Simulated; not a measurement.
# Honeycomb BP monolayer in a perpendicular field, part 2 of 3

Aim: how the honeycomb BP monolayer screens a field along its normal, and what the field does to its bands. A positive field points along +c.

Plane-wave DFT, PBE-D3(BJ), built-in PAW.

So far. Step 2 (Relaxation): The lattice constant a goes from 3.210 to 3.206 Å.

## (3) Atoms held, field 0

A sawtooth potential applies the field, turning back in the middle of the vacuum. With the dipole correction the typed value is the field outside the slab. The induced dipole is small, so the SCF threshold is tight.

The cell differs from the one that the last finished run ended in (c 31.000 → 18.000 Å).

Contents of input.yaml:

```yaml
crystal:
  lattice:
    - [3.2058187659, 0.0, 0.0]
    - [-1.602909383, 2.7763204912, 0.0]
    - [0.0, 0.0, 18.0]
  atoms:
    - { symbol: P, position: [0.6666666667, 0.3333333333, 0.5] }
    - { symbol: B, position: [0.3333333333, 0.6666666667, 0.5] }
kpoints:
  mp_grid: { grid: [18, 18, 1] }
  band_path:
    path: [[0, 0, 0], [0.5, 0, 0], [0.33333333, 0.33333333, 0], [0, 0, 0]]
    npoints: 16
hamiltonian:
  xc: pbe
  dispersion: d3bj
scf:
  occupations: { method: fermi_dirac, width: 0.02585 }
  convergence: { dr2_threshold: 1.0e-10 }
efield:
  axis: 3
  dipole_correction: true
  ramp_position: 0.97
  ramp_width: 0.06
  amplitude: 0
output:
  dos: { projected: true, e_range: [-6, 5] }
  write_potential: true
  write_density: true
  volumetric_format: npy
  elf: true
```

Run with:

```console
$ dft run input.yaml --threads 2 --pin off --max-ram 3072MiB --backend cpu --events-out ev --progress --plain --runs-dir out
```

Numbers of over 12 decimals in the logs are rounded to 6 here.

Log:

```text
[...]
Crystal: 2 atoms, lattice volume = 160.207 Å³
Basis set: ecut = 420 eV, 3169 PW (Γ)
Bands: 8, of which v1, the nominal top of the filled ones, is band 4 counted from 1 (3 counted from 0)
Symmetry: 6 space group operations
k-points: 37 of 324 (time reversal used)
[...]
SCF iter   1: F=—  HF=-911.939118 eV  |F-HF|=—  |Δ(HF+E_count)|=         —  Δρ=1.00e-3  dr2=1.79e-3  ethr=1.77e-3  p=-0.000 e·Å  D=-7.60e-16 V/Å  ΔV_dip=0.00 eV  dr2_dipole=3.73e-10  V_vac-E_F(+/−)=4.62/4.62 eV  ⟨swp⟩=7.9  Hψ=3177  notcnv=0
efield: sawtooth ramp at fractional position 0.9700 (set: `efield.ramp_position`, or a place that a band, a saddle search or an elastic batch's reference lends), width 0.0600; the density the first Hamiltonian is built on has a dipole p = -0.000 e·Å; the dipole correction subtracts the counter field D = -7.60e-16 V/Å, which shifts the + side's vacuum level by +0.00 eV against the − side's; the planar-averaged density in the ramp window peaks in size at 2.3e-5 e/Å³
[...]
SCF iter   2: F=—  HF=-911.940355 eV  |F-HF|=—  |Δ(HF+E_count)|=   1.24e-3  Δρ=3.65e-4  dr2=1.87e-4  ethr=2.24e-5  p=0.000 e·Å  D=1.45e-5 V/Å  ΔV_dip=-0.00 eV  dr2_dipole=2.56e-9  V_vac-E_F(+/−)=4.63/4.64 eV  ⟨swp⟩=3.0  Hψ=921  notcnv=0
[...]
SCF iter   8: F=-911.940778 eV  HF=-911.940778 eV  |F-HF|=4.42e-10  |Δ(HF+E_count)|=   1.85e-8  Δρ=1.34e-7  dr2=3.29e-11  ethr=1.25e-12  p=0.000 e·Å  D=1.48e-7 V/Å  ΔV_dip=-0.00 eV  dr2_dipole=1.29e-13  V_vac-E_F(+/−)=4.67/4.67 eV  ⟨swp⟩=3.7  Hψ=1498  notcnv=0
SCF 1 converged in 8 iterations: F = -911.940778 eV  dr2 = 3.29e-11
[...]
NSCF: frozen V_eff on 49 k-points
efield: sawtooth ramp at fractional position 0.9700 (kept from the solve that this one continues, or follows in the run), width 0.0600; the density the first Hamiltonian is built on has a dipole p = 0.000 e·Å; the dipole correction subtracts the counter field D = 1.48e-7 V/Å, which shifts the + side's vacuum level by -0.00 eV against the − side's; the planar-averaged density in the ramp window peaks in size at 1.4e-7 e/Å³
WARN: The output density's exchange-correlation potential varies sharply where the density is thin. Do not read a vacuum level from v_tot or v_xc, or from such a field of the output density. On a cell that repeats whose density bears no net charge and no dipole along the vacuum's axis use v_es (v_loc + v_h of the components); under efield.dipole_correction with no amplitude use v_es + v_field, which holds any externa [...]
SCF converged after 8 iterations
Free energy (F): -911.940778 eV
[...]
Internal energy: -911.940778 eV  (E = F + TS)
E sigma→0 (E₀):  -911.940778 eV
Fermi energy:    -2.608361 eV
Dipole field:    D = -0.000000 V/Å  (p = -0.000000 e·Å, saw-weighted, corrected)
Work function:   Φ+ = 4.6664 eV   Φ− = 4.6664 eV
Levels:          The Fermi level and band energies are counted from a zero that moves with the ramp; work functions are not
[...]
--- Band table (eV; the first three rows and the last of 37) ---
[...]
```

It took 5.2 s on 2 threads of Arm Neoverse V1, shared host; peak memory 0.42 GiB; 10 s of CPU time.

Numbers from this step:

| Item | Value |
| --- | --- |
| dipole along the normal | -3.47e-7 e·Å |
| gap along the path | 0.8898 eV |
| smallest direct gap along the path | 0.8898 eV |
| ionisation energy, upper face | 5.111 eV |
| electron affinity, upper face | 4.221 eV |
| gap, the smaller of path and mesh | 0.8898 eV |

Running mean over a fixed 2.7 Å (it still follows the layers) of the planar mean; the ramp of the sawtooth is left out. Electron's electrostatic potential energy less the Fermi level against z:

```
z (Å)  electron's electrostatic potential energy less the Fermi level (eV)
 2.88                                                                 4.67
 3.31                                                                 4.67
 3.74                                                                 4.67
 4.18                                                                 4.67
 4.61                                                                 4.67
 5.04                                                                 4.66
 5.47                                                                 4.65
 5.90                                                                 4.62
 6.19                                                                 4.55
 6.62                                                                 4.24
 7.06                                                                 3.15
 7.49                                                                0.133
 7.92                                                                -3.75
 8.35                                                                -6.05
 8.78                                                                -6.72
 9.22                                                                -6.72
 9.65                                                                -6.05
10.08                                                                -3.75
10.51                                                                0.133
10.94                                                                 3.15
11.38                                                                 4.24
11.81                                                                 4.55
12.10                                                                 4.62
12.53                                                                 4.65
12.96                                                                 4.66
13.39                                                                 4.67
13.82                                                                 4.67
14.26                                                                 4.67
14.69                                                                 4.67
15.12                                                                 4.67
```

The density of states has structure finer than the step of the table below, so its rows give means over 0.2 eV, whole bins alone (the curve runs from -6 to 2.44 eV). Peaks (eV: height): -4.24: 2.19, -3.90: 1.80, -3.35: 1.13, -1.53: 2.09, 1.03: 1.58, 1.09: 1.54.

Table of density of states by energy, zero at the Fermi level of the run, which the smearing sets inside the gap; means over each step:

energy (eV), density of states (states/eV a cell) and a bar:
```
     -5.8       0.57 ###########
     -5.6       0.59 ############
     -5.4       0.61 ############
     -5.2       0.64 #############
     -5.0       0.65 #############
     -4.8       0.69 ##############
     -4.6       1.02 ####################
     -4.4       1.41 ############################
     -4.2       1.51 ##############################
     -4.0       1.12 ######################
     -3.8       1.46 #############################
     -3.6       1.13 ######################
     -3.4       0.96 ###################
     -3.2       1.03 ####################
     -3.0       0.95 ###################
     -2.8       0.91 ##################
     -2.6       0.89 ##################
     -2.4       0.88 #################
     -2.2       0.80 ################
     -2.0       0.58 ############
     -1.8       0.65 #############
     -1.6       1.00 ####################
     -1.4       0.66 #############
     -1.2       0.48 ##########
     -1.0       0.33 #######
     -0.8       0.26 #####
     -0.6       0.16 ###
     -0.4       0.01 
     -0.2       0.00 
      0.0       0.00 
      0.2       0.00 
      0.4       0.01 
      0.6       0.19 ####
      0.8       0.33 #######
      1.0       0.89 ##################
      1.2       0.83 #################
      1.4       0.58 ############
      1.6       0.50 ##########
      1.8       0.43 #########
      2.0       0.40 ########
      2.2       0.38 ########
```

The projected DOS per atom has structure finer than the step of the table below, so its rows give means over 0.25 eV, whole bins alone (the curve runs from -5.96 to 2.41 eV). Peaks (eV: height): -4.250: 0.933, -3.890: 0.817, -3.350: 0.543, -1.550: 0.583, 1.060: 0.639.

Layers: BP from below. The projected DOS per atom by energy from the Fermi level; means over each step:

```
energy from the Fermi level (eV)  projected DOS per atom (states/eV)
                           -5.75                               0.282
                           -5.50                               0.295
                           -5.25                               0.310
                           -5.00                               0.322
                           -4.75                               0.369
                           -4.50                               0.602
                           -4.25                               0.755
                           -4.00                               0.587
                           -3.75                               0.676
                           -3.50                               0.483
                           -3.25                               0.513
                           -3.00                               0.468
                           -2.75                               0.448
                           -2.50                               0.433
                           -2.25                               0.411
                           -2.00                               0.301
                           -1.75                               0.346
                           -1.50                               0.430
                           -1.25                               0.256
                           -1.00                               0.168
                           -0.75                               0.123
                           -0.50                              0.0375
                           -0.25                                   0
                            0.00                                   0
                            0.25                              2.1e-4
                            0.50                              0.0414
                            0.75                               0.145
                            1.00                               0.384
                            1.25                               0.351
                            1.50                               0.251
                            1.75                               0.209
                            2.00                               0.185
                            2.25                               0.178
```

Electronic bands along the path, in eV, zero at the Fermi level of the run, which the smearing sets inside the gap:

```
  point  band 2  band 3  band 4  band 5  band 6  band 7  band 8
      Γ   -4.61   -2.10   -2.10    3.30    4.22    4.22    4.46
halfway   -5.42   -3.60   -3.30    3.11    4.51    4.69    5.67
      M   -8.79   -4.10   -1.51    1.02    2.41    7.40    8.35
halfway   -8.59   -5.46   -1.17    0.94    4.41    7.10    7.61
      K   -8.37   -6.74   -0.44    0.44    5.93    6.86    8.02
halfway   -5.74   -4.25   -3.26    4.12    4.40    4.95    6.03
      Γ   -4.61   -2.10   -2.10    3.30    4.22    4.22    4.46
```

The electronic bands as a text plot (rows in eV, shown from -8.4 to 4.5 only):

```
    4.2 |++++   +++ +             ++                +++++++++++++
    3.7 |   +++++    +                             +     ++++++
    3.1 |+++     ++++ ++        ++               ++            ++
    2.6 |            +++++++++++                +
    2.0 |                +                     +
    1.5 |                 ++                 ++
    1.0 |                   +++++++++++     +
    0.4 |                              +++++
   -0.1 |
   -0.6 |                            *******
   -1.2 |                       *****       ***
   -1.7 |                 ******               *
   -2.3 |******         **                      *           *****
   -2.8 |   *  **    ***                         ***     ****
   -3.3 |    **  ****                               ***** **
   -3.9 |      ****  **********                       ****
   -4.4 |********              **                  *** ** *******
   -4.9 |        **              **              **   *
   -5.5 |          *               **           *   **
   -6.0 |           *                *       ***   *
   -6.6 |            *                *******    **
   -7.1 |             **                        *
   -7.6 |               *                      *
   -8.2 |                ***          *********
         Γ                   M           K                      Γ
```

Valence density in the ca plane at fractional y = 0.333, with atoms of P within 0.2 Å of it. It is the smooth field of the valence electrons, not physical close to the nuclei.

Values in e/Å³, 5 rows by 16 columns, each cell a mean:
```
0.00 0.00 0.00 0.00 0.00 0.00 0.04 0.46 0.54 0.07 0.00 0.00 0.00 0.00 0.00 0.00
0.00 0.00 0.00 0.00 0.00 0.00 0.05 0.41 0.39 0.10 0.00 0.00 0.00 0.00 0.00 0.00
0.00 0.00 0.00 0.00 0.00 0.00 0.04 0.46 0.55 0.07 0.00 0.00 0.00 0.00 0.00 0.00
0.00 0.00 0.00 0.00 0.00 0.00 0.02 0.26 0.33 0.04 0.00 0.00 0.00 0.00 0.00 0.00
0.00 0.00 0.00 0.00 0.00 0.00 0.02 0.25 0.32 0.04 0.00 0.00 0.00 0.00 0.00 0.00
```
Columns run along c (18.0 Å), rows up along a (3.2 Å). Atoms in or near the plane, at fractional coordinates: P at (0.50, 0.67).

ELF in the ca plane at fractional y = 0.333, with atoms of P within 0.2 Å of it. It is the smooth field of the valence electrons, not physical close to the nuclei.

Values, 5 rows by 16 columns, each cell a mean:
```
0.00 0.00 0.00 0.00 0.00 0.02 0.34 0.72 0.70 0.45 0.04 0.00 0.00 0.00 0.00 0.00
0.00 0.00 0.00 0.00 0.00 0.04 0.48 0.52 0.39 0.59 0.07 0.00 0.00 0.00 0.00 0.00
0.00 0.00 0.00 0.00 0.00 0.02 0.35 0.72 0.69 0.46 0.04 0.00 0.00 0.00 0.00 0.00
0.00 0.00 0.00 0.00 0.00 0.00 0.12 0.54 0.60 0.18 0.01 0.00 0.00 0.00 0.00 0.00
0.00 0.00 0.00 0.00 0.00 0.00 0.11 0.53 0.58 0.17 0.01 0.00 0.00 0.00 0.00 0.00
```
Columns run along c (18.0 Å), rows up along a (3.2 Å). Atoms in or near the plane, at fractional coordinates: P at (0.50, 0.67).

Electrostatic potential energy in the ca plane at fractional y = 0.333, with atoms of P within 0.2 Å of it. With pseudopotentials it is smooth inside the atoms' cores, unlike the true potential.

Values in eV, 5 rows by 16 columns, each cell a mean:
```
  2   2   2   2   2   2   1 -13 -17   1   2   2   2   2   2   2
  2   2   2   2   2   2   1 -20 -25   0   2   2   2   2   2   2
  2   2   2   2   2   2   1 -14 -18   1   2   2   2   2   2   2
  2   2   2   2   2   2   2  -3  -4   1   2   2   2   2   2   2
  2   2   2   2   2   2   2  -3  -4   1   2   2   2   2   2   2
```
Columns run along c (18.0 Å; values clipped at the 3rd and 97th percentile), rows up along a (3.2 Å). Atoms in or near the plane, at fractional coordinates: P at (0.50, 0.67).

The gap is 0.89 eV, with the valence edge 5.11 eV and the conduction edge 4.22 eV under the upper vacuum level.

## (4) Single point, field 0.1 V/Å

Changes to input.yaml since step 3:

```diff
@@ -24,5 +24,4 @@
   ramp_width: 0.06
-  amplitude: 0
+  amplitude: 0.1
 output:
-  dos: { projected: true, e_range: [-6, 5] }
   write_potential: true
@@ -30,2 +29 @@
   volumetric_format: npy
-  elf: true
```

Log:

```text
[...]
Crystal: 2 atoms, lattice volume = 160.207 Å³
Basis set: ecut = 420 eV, 3169 PW (Γ)
Bands: 8, of which v1, the nominal top of the filled ones, is band 4 counted from 1 (3 counted from 0)
Symmetry: 6 space group operations
k-points: 37 of 324 (time reversal used)
[...]
SCF converged after 10 iterations
Free energy (F): -911.941434 eV
[...]
Internal energy: -911.941434 eV  (E = F + TS)
E sigma→0 (E₀):  -911.941434 eV
Fermi energy:    -2.608802 eV
Dipole field:    D = 0.014824 V/Å  (p = 0.013125 e·Å, saw-weighted, corrected)
Work function:   not extracted (applied field tilts the vacuum); planar V_es + V_field profile in the machine report
[...]
--- Band table (eV; the first three rows and the last of 37) ---
[...]
```

It took 5.6 s on 2 threads; peak memory 0.4 GiB.

The dipole is 0.0131 e·Å, and the gap 0.890 eV.

(Continued in part 3 of 3.)

[Logs are printed without paths, hosts, clocks, repeated set-up lines and the standing remarks that a program may print on its own settings, such as how far it seeks lower states.]

[Hosts, paths, dates, database ids (printed as entryN), source tags and the programs' standing remarks are cut or masked in the printed files.]

[Maps of the electrostatic potential energy from the program leave out the sawtooth potential of an applied field or a dipole correction, so their vacuum need not be flat; planar profiles and work functions include it.]

[The density of states shown here was stored with 400 of the rows of the run's finer table, so its peaks can read low, often by over a quarter, or be missed, and its means over a window can be off by a tenth or more.]
